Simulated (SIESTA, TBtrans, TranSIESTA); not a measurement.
# Sb chain with an S atom on top of one atom: electron transport, part 3 of 4

Wanted: T(E) and the current-voltage curve of Sb chain with an S atom on top of one atom. The current runs along the third cell vector; the first and last atoms are layers of the leads.

SIESTA 5.4.2, TranSIESTA 5.4.2 and TBtrans 5.4.2; PBEsol, numerical atomic orbitals (DZP), PseudoDojo norm-conserving files converted to PSML; Green functions with half-infinite leads (the session's first sound run).

So far, transmission at the Fermi level: step 4 (T(E) at 0 V, case first run) 1.85. Also open channels of the lead: step 4 3.00.

**6. Transmission and current under bias, bias 0.2 V**

This step: PBEsol, numerical atomic orbitals (DZP), PseudoDojo norm-conserving files converted to PSML; open system by non-equilibrium Green functions (TBtrans 5.4.2).

The transmission is formed anew from the Hamiltonian under bias, and the current is its integral weighted by the difference of the leads' Fermi functions.

File TBT.fdf:

```
TS.Voltage 0.2 eV
%block TBT.k
  1 0 0 0.0
  0 1 0 0.0
  0 0 1 0.0
%endblock TBT.k
%block TBT.Contour.line
  from -2.0125 eV to 2.0125 eV
  delta 0.025 eV
  method mid-rule
%endblock TBT.Contour.line
TBT.T.Bulk true
TBT.DOS.Gf true
TBT.T.Eig 3
TBT.Elecs.Eta 0.0001 eV
TBT.DOS.A true
TBT.Current.Orb true
%include DEV.fdf
```

Run with:

```console
$ OMP_NUM_THREADS=1 mpirun -n 2 tbtrans TBT.fdf > main.tbt0.2.out
```

What it wrote:

```text
[set-up: chosen lines alone; mixer, timer, moment and ruler lines and repeats of a warning are left out throughout]
                           *  WELCOME TO TBtrans  *
reinit: Reading from file TBT.fdf
reinit: System Label: DEV
tbt: Number of transport k-points = 1
tbt: Electronic temperature (reference)             =  300.0000 K
tbt: Voltage                                        =    0.2000 Volts
tbt:           >> Electrodes <<
tbt: >> Left
tbt:   Chemical shift                               =    0.100000 eV
tbt:   Electronic temperature                       =  300.000000 K
tbt:   Electrode self-energy imaginary Eta          =  0.1000E-03 eV
tbt: >> Right
tbt:   Chemical shift                               =   -0.100000 eV
tbt:   Electronic temperature                       =  300.000000 K
tbt:   Electrode self-energy imaginary Eta          =  0.1000E-03 eV
ts:              >> TBtrans contour <<
 Left principal cell is perfect!
 Right principal cell is perfect!
Region (6): [A]-device
  [ 4 -- 9 ]
  [ 1 -- 3 ]
  [ 4 -- 5 ]
  [ 10 -- 12 ]
  [ 8 -- 9 ]
Region (3): [TRI] device region
tbt: [memory] sum of electrode and sparse: 932.145 kB
tbt: Estimated file size of DEV.TBT.nc: 5.353 MB
[...]
Currents (ensure entire Fermi function window):
Left -> Right, V [V] / I [A]: 0.200000     V / 0.143166E-04 A
Left -> Right, V [V] / P [W]: 0.200000     V / -.139444E-05 W
```

It took 2.4 s on 2 MPI ranks of Arm Neoverse V1, shared host; peak memory 0.19 GiB.

This step gave:

| Property | Result |
| --- | --- |
| transmission at the Fermi level | 1.854 |
| current | 2.86e-5 A, both spins |

One spin; bias 0.2 V. Table of transmission by energy, zero at the mean Fermi level:

```tsv
energy (eV)	transmission
-2.000	0.523
-1.800	0.0740
-1.600	0.770
-1.400	1.37
-1.200	1.44
-1.000	1.43
-0.800	1.39
-0.600	1.37
-0.400	1.44
-0.200	1.64
0.000	1.85
0.200	1.98
0.400	2.05
0.600	2.07
0.775	2.07
0.800	2.07
1.000	2.07
1.200	2.06
1.400	2.05
1.600	2.04
1.800	1.99
2.000	1.00
```

The current is 28.6 μA for both spins, so I/V is 1.85 G0. TBtrans prints one spin, half of that. By hand: Landauer's sum over the window from -0.1 to 0.1 eV: T at five even points is 1.76, 1.81, 1.85, 1.89, 1.93, Simpson's rule gives a mean of 1.85, and I ≈ 77.48 µS × 1.85 × 0.2 V = 28.7 μA, with sharp Fermi edges.

**7. The open system under bias, bias 0.4 V**

This step: PBEsol, numerical atomic orbitals (DZP), PseudoDojo norm-conserving files converted to PSML; open system by non-equilibrium Green functions (TranSIESTA 5.4.2).

The bias moves on to 0.4 V from the last converged density.

File DEV.fdf:

```
SystemLabel DEV
NumberOfAtoms 12
NumberOfSpecies 2
%block ChemicalSpeciesLabel
  1 51 Sb
  2 16 S
%endblock ChemicalSpeciesLabel
LatticeConstant 1.0 Ang
%block LatticeVectors
  9.000000 0.000000 0.000000
  0.000000 9.000000 0.000000
  0.000000 0.000000 30.250000
%endblock LatticeVectors
AtomicCoordinatesFormat Ang
%block AtomicCoordinatesAndAtomicSpecies
  4.500000 4.500000 1.375000 1
  4.500000 4.500000 4.125000 1
  4.500000 4.500000 6.875000 1
  4.500000 4.500000 9.625000 1
  4.500000 4.500000 12.375000 1
  4.500000 4.500000 15.125000 1
  6.727300 4.500000 15.125000 2
  4.500000 4.500000 17.875000 1
  4.500000 4.500000 20.625000 1
  4.500000 4.500000 23.375000 1
  4.500000 4.500000 26.125000 1
  4.500000 4.500000 28.875000 1
%endblock AtomicCoordinatesAndAtomicSpecies
XC.Functional GGA
XC.Authors PBEsol
PAO.BasisSize DZP
PAO.EnergyShift 0.01 Ry
PAO.SplitNorm 0.15
Mesh.Cutoff 250 Ry
ElectronicTemperature 300 K
Spin non-polarized
MaxSCFIterations 120
SCF.MustConverge true
SCF.DM.Tolerance 0.002
SCF.H.Tolerance 0.03 eV
TS.SCF.DM.Tolerance 0.0001
TS.SCF.H.Tolerance 3.675e-04 Ry
SCF.Mixer.Method Pulay
SCF.Mixer.Weight 0.1
SCF.Mixer.History 4
WriteMullikenPop 1
%block kgrid.MonkhorstPack
  1 0 0 0.0
  0 1 0 0.0
  0 0 5 0.0
%endblock kgrid.MonkhorstPack
%block TS.Elecs
  Left
  Right
%endblock TS.Elecs
%block TS.Elec.Left
  HS ELEC.TSHS
  chemical-potential Left
  semi-inf-direction -A3
  electrode-position 1
  bulk true
  Eta 0.0001 eV
  Out-of-core true
  tbt.Out-of-core false
%endblock TS.Elec.Left
%block TS.Elec.Right
  HS ELEC.TSHS
  chemical-potential Right
  semi-inf-direction +A3
  electrode-position end -1
  bulk true
  Eta 0.0001 eV
  Out-of-core true
  tbt.Out-of-core false
%endblock TS.Elec.Right
%block TS.ChemPots
  Left
  Right
%endblock TS.ChemPots
%block TS.ChemPot.Left
  mu V/2
  contour.eq
    begin
      C-Left
      T-Left
    end
%endblock TS.ChemPot.Left
%block TS.Contour.C-Left
  part circle
  from -50.0 eV + V/2 to -10 kT + V/2
  points 25
  method g-legendre
%endblock TS.Contour.C-Left
%block TS.Contour.T-Left
  part tail
  from prev to inf
  points 10
  method g-fermi
%endblock TS.Contour.T-Left
%block TS.ChemPot.Right
  mu -V/2
  contour.eq
    begin
      C-Right
      T-Right
    end
%endblock TS.ChemPot.Right
%block TS.Contour.C-Right
  part circle
  from -50.0 eV - V/2 to -10 kT - V/2
  points 25
  method g-legendre
%endblock TS.Contour.C-Right
%block TS.Contour.T-Right
  part tail
  from prev to inf
  points 10
  method g-fermi
%endblock TS.Contour.T-Right
TS.Elecs.Neglect.Principal true
TS.Contours.Eq.Pole 2.5 eV
%block TS.Contours.nEq
  neq
%endblock TS.Contours.nEq
%block TS.Contour.nEq.neq
  part line
  from -|V|/2 - 5 kT to |V|/2 + 5 kT
  delta 0.02 eV
  method mid-rule
%endblock TS.Contour.nEq.neq
SaveElectrostaticPotential true
DM.UseSaveDM true
SolutionMethod transiesta
TS.Voltage 0.4 eV
TS.SCF.dQ.Converge false
TS.Contours.nEq.Eta 0.005 eV
```

Run with:

```console
$ OMP_NUM_THREADS=1 mpirun -n 2 siesta DEV.fdf > main.scf0.4.out
```

What it wrote:

```text
[...]
initatomlists: Number of atoms, orbitals, and projectors:     12   211   216
siesta: k-grid: Number of k-points = 3
ts: Voltage                                         =    0.4000 Volts
Attempting to read DM, EDM from TSDE file... Succeeded...
InitMesh: MESH = 90 x 90 x 288 = 2332800
[...]
iscf     Eharris(eV)        E_KS(eV)     FreeEng(eV)     dDmax    Ef(eV) dHmax(eV)
[...]
ts-scf:    8   -32991.844836   -32991.844894   -32991.844894  0.000474 -4.391264  0.003009
ts-q:    80.030    44.021     0.979    44.021     0.969 -0.616E-03
[...]
ts-q:    80.030    44.021     0.979    44.021     0.969 -0.599E-03
ts-scf:   11   -32991.845810   -32991.845396   -32991.845396  0.000044 -4.391264  0.001551
[...]
SCF Convergence by DM+H criterion
max |DM_out - DM_in|         :     0.0000437760
max |H_out - H_in|      (eV) :     0.0015509826
     Q(TS) - Q(dev)          :    -0.0005988644
SCF cycle converged after 11 iterations
Total charge                  [Q]  :    170.99940
Excess charge                [dQ]  : -5.98864E-04
siesta:         Total =  -27441.717815
siesta:         Fermi =      -4.391264
dhscf: Vacuum level (max, mean) =    0.281391    0.041908 eV
Job completed
```

It took 20 s on 2 MPI ranks; peak memory 0.67 GiB.

Electrostatic, mean over the points within 1.5 Å of the atoms' projections. Potential energy less that at 0 V, bias 0.4 V against z:

```tsv
z (Å)	potential energy less that at 0 V, bias 0.4 V (eV)
0	0.200
1	0.195
2	0.190
3	0.185
4	0.181
5	0.179
6	0.179
7	0.185
8	0.172
9	0.121
10	0.0872
11	0.0723
12	0.0945
13	0.0804
14	0.0348
15	-0.00310
16	-0.0340
17	-0.0792
18	-0.108
19	-0.0811
20	-0.0789
21	-0.109
22	-0.164
23	-0.191
24	-0.184
25	-0.181
26	-0.183
27	-0.186
28	-0.190
29	-0.195
30	-0.200
```

The open region is not held to a fixed charge; it ends 6.0e-4 electron under neutrality, which is small. Over a third of the bias falls in the electrode layers or within 2 Å of them; a longer scattering region was not tried.

**8. Transmission and current under bias, bias 0.4 V**

This step: PBEsol, numerical atomic orbitals (DZP), PseudoDojo norm-conserving files converted to PSML; open system by non-equilibrium Green functions (TBtrans 5.4.2).

TBT.fdf: that of step 6 with these lines changed.

```diff
@@ -1,2 +1,2 @@
-TS.Voltage 0.2 eV
+TS.Voltage 0.4 eV
 %block TBT.k
```

Run with:

```console
$ OMP_NUM_THREADS=1 mpirun -n 2 tbtrans TBT.fdf > main.tbt0.4.out
```

What it wrote:

```text
[set-up: chosen lines alone; mixer, timer, moment and ruler lines and repeats of a warning are left out throughout]
                           *  WELCOME TO TBtrans  *
reinit: Reading from file TBT.fdf
reinit: System Label: DEV
tbt: Number of transport k-points = 1
tbt: Electronic temperature (reference)             =  300.0000 K
tbt: Voltage                                        =    0.4000 Volts
tbt:           >> Electrodes <<
tbt: >> Left
tbt:   Chemical shift                               =    0.200000 eV
tbt:   Electronic temperature                       =  300.000000 K
[...]
tbt:   Chemical shift                               =   -0.200000 eV
tbt:   Electronic temperature                       =  300.000000 K
tbt:   Electrode self-energy imaginary Eta          =  0.1000E-03 eV
ts:              >> TBtrans contour <<
 Left principal cell is perfect!
 Right principal cell is perfect!
Region (6): [A]-device
  [ 4 -- 9 ]
  [ 1 -- 3 ]
  [ 4 -- 5 ]
  [ 10 -- 12 ]
  [ 8 -- 9 ]
Region (3): [TRI] device region
tbt: [memory] sum of electrode and sparse: 932.145 kB
tbt: Estimated file size of DEV.TBT.nc: 5.353 MB
[...]
Currents (ensure entire Fermi function window):
Left -> Right, V [V] / I [A]: 0.400000     V / 0.284402E-04 A
Left -> Right, V [V] / P [W]: 0.400000     V / -.548026E-05 W
```

Wall time 2.5 s (2 MPI ranks); peak memory 0.19 GiB.

One spin; bias 0.4 V. Table of transmission by energy, zero at the mean Fermi level:

```tsv
energy (eV)	transmission
-2.000	0.510
-1.900	0.317
-1.800	0.106
-1.700	0.538
-1.600	0.760
-1.500	0.884
-1.400	1.12
-1.300	1.45
-1.200	1.47
-1.100	1.46
-1.000	1.44
-0.900	1.41
-0.800	1.39
-0.700	1.37
-0.600	1.37
-0.500	1.39
-0.400	1.44
-0.300	1.53
-0.200	1.64
-0.100	1.75
0.000	1.85
0.100	1.93
0.200	1.98
0.300	2.02
0.400	2.05
0.500	2.06
0.600	2.07
0.700	2.07
0.800	2.07
0.900	2.07
1.000	2.07
1.100	2.07
1.200	2.06
1.300	2.06
1.400	2.05
1.500	2.04
1.600	2.03
1.700	1.99
1.800	1.01
1.900	1.00
2.000	1.00
```

The current is 56.9 μA for both spins, so I/V is 1.84 G0. TBtrans prints one spin, half of that.

**9. The open system under bias, bias 0.6 V**

This step: PBEsol, numerical atomic orbitals (DZP), PseudoDojo norm-conserving files converted to PSML; open system by non-equilibrium Green functions (TranSIESTA 5.4.2).

The bias moves on to 0.6 V from the last converged density.

DEV.fdf: that of step 7 with these lines changed.

```diff
@@ -133,3 +133,3 @@
 SolutionMethod transiesta
-TS.Voltage 0.4 eV
+TS.Voltage 0.6 eV
 TS.SCF.dQ.Converge false
```

Run with:

```console
$ OMP_NUM_THREADS=1 mpirun -n 2 siesta DEV.fdf > main.scf0.6.out
```

What it wrote:

```text
[...]
initatomlists: Number of atoms, orbitals, and projectors:     12   211   216
siesta: k-grid: Number of k-points = 3
ts: Voltage                                         =    0.6000 Volts
Attempting to read DM, EDM from TSDE file... Succeeded...
InitMesh: MESH = 90 x 90 x 288 = 2332800
[...]
iscf     Eharris(eV)        E_KS(eV)     FreeEng(eV)     dDmax    Ef(eV) dHmax(eV)
[...]
ts-scf:    9   -32991.743271   -32991.741964   -32991.741964  0.000140 -4.391264  0.004039
ts-q:    80.034    44.021     0.978    44.021     0.964 -0.173E-02
[...]
ts-q:    80.034    44.021     0.978    44.021     0.964 -0.162E-02
ts-scf:   12   -32991.740263   -32991.740575   -32991.740575  0.000061 -4.391264  0.001027
[...]
SCF Convergence by DM+H criterion
max |DM_out - DM_in|         :     0.0000605395
max |H_out - H_in|      (eV) :     0.0010273525
     Q(TS) - Q(dev)          :    -0.0016155635
SCF cycle converged after 12 iterations
Total charge                  [Q]  :    170.99838
Excess charge                [dQ]  : -1.61556E-03
siesta:         Total =  -27441.612994
siesta:         Fermi =      -4.391264
dhscf: Vacuum level (max, mean) =    0.344440    0.040418 eV
Job completed
```

It took 22 s on 2 MPI ranks; peak memory 0.67 GiB.

Electrostatic, mean over the points within 1.5 Å of the atoms' projections. Potential energy less that at 0 V, bias 0.6 V against z:

z (Å), potential energy less that at 0 V, bias 0.6 V (eV) and a bar from the least value:
```
        0      0.300 ##############################
        1      0.293 ##############################
        2      0.285 #############################
        3      0.278 #############################
        4      0.272 #############################
        5      0.267 ############################
        6      0.268 ############################
        7      0.277 #############################
        8      0.256 ############################
        9      0.182 ########################
       10      0.133 ######################
       11      0.110 ####################
       12      0.141 ######################
       13      0.118 #####################
       14      0.048 #################
       15     -0.008 ###############
       16     -0.054 ############
       17     -0.123 #########
       18     -0.168 #######
       19     -0.127 #########
       20     -0.121 #########
       21     -0.163 #######
       22     -0.249 ###
       23     -0.288 #
       24     -0.277 #
       25     -0.273 #
       26     -0.275 #
       27     -0.280 #
       28     -0.286 #
       29     -0.293 
       30     -0.300
```

The open region is not held to a fixed charge; it ends 0.0016 electron under neutrality, which is small. Over a third of the bias falls in the electrode layers or within 2 Å of them; a longer scattering region was not tried.

**10. Transmission and current under bias, bias 0.6 V**

This step: PBEsol, numerical atomic orbitals (DZP), PseudoDojo norm-conserving files converted to PSML; open system by non-equilibrium Green functions (TBtrans 5.4.2).

TBT.fdf: that of step 8 with these lines changed.

```diff
@@ -1,2 +1,2 @@
-TS.Voltage 0.4 eV
+TS.Voltage 0.6 eV
 %block TBT.k
```

Run with:

```console
$ OMP_NUM_THREADS=1 mpirun -n 2 tbtrans TBT.fdf > main.tbt0.6.out
```

What it wrote:

```text
[set-up: chosen lines alone; mixer, timer, moment and ruler lines and repeats of a warning are left out throughout]
                           *  WELCOME TO TBtrans  *
reinit: Reading from file TBT.fdf
reinit: System Label: DEV
tbt: Number of transport k-points = 1
tbt: Electronic temperature (reference)             =  300.0000 K
tbt: Voltage                                        =    0.6000 Volts
tbt:           >> Electrodes <<
tbt: >> Left
tbt:   Chemical shift                               =    0.300000 eV
tbt:   Electronic temperature                       =  300.000000 K
[...]
tbt:   Chemical shift                               =   -0.300000 eV
tbt:   Electronic temperature                       =  300.000000 K
tbt:   Electrode self-energy imaginary Eta          =  0.1000E-03 eV
ts:              >> TBtrans contour <<
 Left principal cell is perfect!
 Right principal cell is perfect!
Region (6): [A]-device
  [ 4 -- 9 ]
  [ 1 -- 3 ]
  [ 4 -- 5 ]
  [ 10 -- 12 ]
  [ 8 -- 9 ]
Region (3): [TRI] device region
tbt: [memory] sum of electrode and sparse: 932.145 kB
tbt: Estimated file size of DEV.TBT.nc: 5.353 MB
[...]
Currents (ensure entire Fermi function window):
Left -> Right, V [V] / I [A]: 0.600000     V / 0.422195E-04 A
Left -> Right, V [V] / P [W]: 0.600000     V / -.120298E-04 W
```

Run time: 2.5 s. Hardware: 2 MPI ranks; peak memory 0.19 GiB.

One spin; bias 0.6 V. The transmission by energy, zero at the mean Fermi level:

```tsv
energy (eV)	transmission
-2.000	0.487
-1.800	0.399
-1.600	0.766
-1.400	0.941
-1.225	1.53
-1.200	1.53
-1.000	1.46
-0.800	1.39
-0.600	1.37
-0.400	1.44
-0.200	1.63
0.000	1.85
0.200	1.98
0.400	2.05
0.600	2.07
0.775	2.08
0.800	2.08
1.000	2.07
1.200	2.06
1.400	2.04
1.600	1.98
1.800	1.00
2.000	1.000
```

The current is 84.4 μA for both spins, so I/V is 1.82 G0. TBtrans prints one spin, half of that. By hand: Landauer's sum over the window from -0.3 to 0.3 eV: T at five even points is 1.52, 1.69, 1.85, 1.96, 2.02, Simpson's rule gives a mean of 1.82, and I ≈ 77.48 µS × 1.82 × 0.6 V = 84.5 μA, with sharp Fermi edges.

**11. The open system under bias, bias 0.8 V**

This step: PBEsol, numerical atomic orbitals (DZP), PseudoDojo norm-conserving files converted to PSML; open system by non-equilibrium Green functions (TranSIESTA 5.4.2).

The bias moves on to 0.8 V from the last converged density.

DEV.fdf: that of step 9 with these lines changed.

```diff
@@ -133,3 +133,3 @@
 SolutionMethod transiesta
-TS.Voltage 0.6 eV
+TS.Voltage 0.8 eV
 TS.SCF.dQ.Converge false
```

Run with:

```console
$ OMP_NUM_THREADS=1 mpirun -n 2 siesta DEV.fdf > main.scf0.8.out
```

What it wrote:

```text
[...]
initatomlists: Number of atoms, orbitals, and projectors:     12   211   216
siesta: k-grid: Number of k-points = 3
ts: Voltage                                         =    0.8000 Volts
Attempting to read DM, EDM from TSDE file... Succeeded...
InitMesh: MESH = 90 x 90 x 288 = 2332800
[...]
iscf     Eharris(eV)        E_KS(eV)     FreeEng(eV)     dDmax    Ef(eV) dHmax(eV)
[...]
ts-scf:    9   -32991.600230   -32991.599418   -32991.599418  0.000107 -4.391264  0.004659
ts-q:    80.040    44.021     0.977    44.021     0.958 -0.309E-02
[...]
ts-q:    80.040    44.021     0.977    44.021     0.958 -0.291E-02
ts-scf:   12   -32991.598140   -32991.598441   -32991.598441  0.000095 -4.391264  0.001505
[...]
SCF Convergence by DM+H criterion
max |DM_out - DM_in|         :     0.0000954704
max |H_out - H_in|      (eV) :     0.0015049338
     Q(TS) - Q(dev)          :    -0.0029074110
SCF cycle converged after 12 iterations
Total charge                  [Q]  :    170.99709
Excess charge                [dQ]  : -2.90741E-03
siesta:         Total =  -27441.470860
siesta:         Fermi =      -4.391264
dhscf: Vacuum level (max, mean) =    0.444454    0.038747 eV
Job completed
```

It took 22 s on 2 MPI ranks; peak memory 0.67 GiB.

Electrostatic, mean over the points within 1.5 Å of the atoms' projections. Table of potential energy less that at 0 V, bias 0.8 V by z:

z (Å), potential energy less that at 0 V, bias 0.8 V (eV) and a bar from the least value:
```
        0      0.400 ##############################
        1      0.390 ##############################
        2      0.380 #############################
        3      0.371 #############################
        4      0.362 #############################
        5      0.356 ############################
        6      0.357 ############################
        7      0.368 #############################
        8      0.339 ############################
        9      0.244 ########################
       10      0.181 ######################
       11      0.149 #####################
       12      0.190 ######################
       13      0.155 #####################
       14      0.060 #################
       15     -0.013 ###############
       16     -0.074 ############
       17     -0.170 #########
       18     -0.231 ######
       19     -0.177 ########
       20     -0.165 #########
       21     -0.218 #######
       22     -0.334 ##
       23     -0.386 #
       24     -0.371 #
       25     -0.365 #
       26     -0.367 #
       27     -0.374 #
       28     -0.382 #
       29     -0.391 
       30     -0.400
```

The open region is not held to a fixed charge; it ends 0.0029 electron under neutrality, which is small. Over a third of the bias falls in the electrode layers or within 2 Å of them; a longer scattering region was not tried.

(Part 3 of 4 ends here.)

[Logs are printed without paths, hosts, clocks, repeated set-up lines and the standing remarks that a program may print on its own settings, such as how far it seeks lower states.]

[Hosts, paths, dates, database ids (printed as entryN), source tags and the programs' standing remarks are cut or masked in the printed files.]

[The hand estimate by Mott's formula is printed only where it lies within 25 % of the full integral.]
